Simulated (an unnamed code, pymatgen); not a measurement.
## Thermal motion in the pattern of Zn₃Br

```cif
data_sample
_cell_length_a 4.32983
_cell_length_b 4.32983
_cell_length_c 4.32983
_cell_angle_alpha 90.0000
_cell_angle_beta 90.0000
_cell_angle_gamma 90.0000
_space_group_name_H-M_alt 'Pm-3m'
_space_group_IT_number 221
loop_
_space_group_symop_operation_xyz
  'x,y,z'
  '-x,-y,-z'
  '-y,x,z'
  'y,-x,-z'
  '-x,-y,z'
  'x,y,-z'
  'y,-x,z'
  '-y,x,-z'
  'x,-y,-z'
  '-x,y,z'
  '-y,-x,-z'
  'y,x,z'
  '-x,y,-z'
  'x,-y,z'
  'y,x,-z'
  '-y,-x,z'
  'z,x,y'
  '-z,-x,-y'
  'z,-y,x'
  '-z,y,-x'
  'z,-x,-y'
  '-z,x,y'
  'z,y,-x'
  '-z,-y,x'
  '-z,x,-y'
  'z,-x,y'
  '-z,-y,-x'
  'z,y,x'
  '-z,-x,y'
  'z,x,-y'
  '-z,y,x'
  'z,-y,-x'
  'y,z,x'
  '-y,-z,-x'
  'x,z,-y'
  '-x,-z,y'
  '-y,z,-x'
  'y,-z,x'
  '-x,z,y'
  'x,-z,-y'
  '-y,-z,x'
  'y,z,-x'
  '-x,-z,-y'
  'x,z,y'
  'y,-z,-x'
  '-y,z,x'
  'x,-z,y'
  '-x,z,-y'
loop_
_atom_site_label
_atom_site_type_symbol
_atom_site_fract_x
_atom_site_fract_y
_atom_site_fract_z
_atom_site_occupancy
  Br1 Br 0.000000 0.000000 0.000000 1
  Zn1 Zn 0.500000 0.500000 0.000000 1
```

The structure is made up (other elements in a known structure type) and was relaxed with DFT (r2SCAN) in that symmetry; it need not be stable.

These are simulated lines (pymatgen; kinematic powder X-ray diffraction, neutral independent atoms without anomalous dispersion, Lorentz-polarisation factor of an unpolarised beam without monochromator).

Radiation: Mo Kα (mean) X-rays, λ = 0.71073 Å; lines of intensity 2 or more, those present in all columns. Columns: (0) no thermal factor; (1) isotropic B of 1.18 Å² (Br) and 1.18 Å² (Zn); (2) isotropic B of 2.36 Å² (Br) and 2.36 Å² (Zn); (3) larger B, to be found. The cell is held.

| 2θ (°) | hkl | s² (Å⁻²) | I (0) | I (1) | I (2) | I (3) |
| --- | --- | --- | --- | --- | --- | --- |
| 16.34 | 111 | 0.0400 | 100.0 | 100.0 | 100.0 | 100.0 |
| 18.89 | 200 | 0.0533 | 50.6 | 49.0 | 47.5 | 44.6 |
| 26.85 | 220 | 0.1067 | 35.8 | 30.6 | 26.1 | 19.1 |
| 31.59 | 311 | 0.1467 | 42.2 | 32.8 | 25.5 | 15.4 |
| 33.03 | 222 | 0.1600 | 12.1 | 9.1 | 6.9 | 3.9 |
| 41.92 | 331 | 0.2534 | 15.4 | 9.3 | 5.6 | 2.0 |

**Question.** What mean B follows from the first and last columns?

ln(I/I₀) falls as −2B s², with s = sin θ/λ. The slope over the lines that keep I > 1.5 is -9.45 Å², so B ≈ 4.72 Å². The last column used isotropic B of 4.72 Å² (Br) and 4.72 Å² (Zn); the stronger scatterers weigh most. In terms of ⟨u²⟩ = B/8π², that is 0.0598 Å².

Wall times in the study that this comes from, which may hold more runs than are used here (Zn3Br), all on 4 threads of AMD EPYC 7B13 (Zen 3), shared host:

| program | run | level | atoms | k-mesh | cutoff | runs | wall time |
| --- | --- | --- | --- | --- | --- | --- | --- |
| pymatgen | X-ray powder pattern | – | – | – | – | 4 | 1.4 to 1.7 s each |
| unnamed code | cell relaxation | r2SCAN | 4 | 6×6×6 | 500 eV | 1 | 6.7 s |

[Logs are printed without paths, hosts, clocks, repeated set-up lines and the standing remarks that a program may print on its own settings, such as how far it seeks lower states.]

[A formula made up here can match a known compound.]
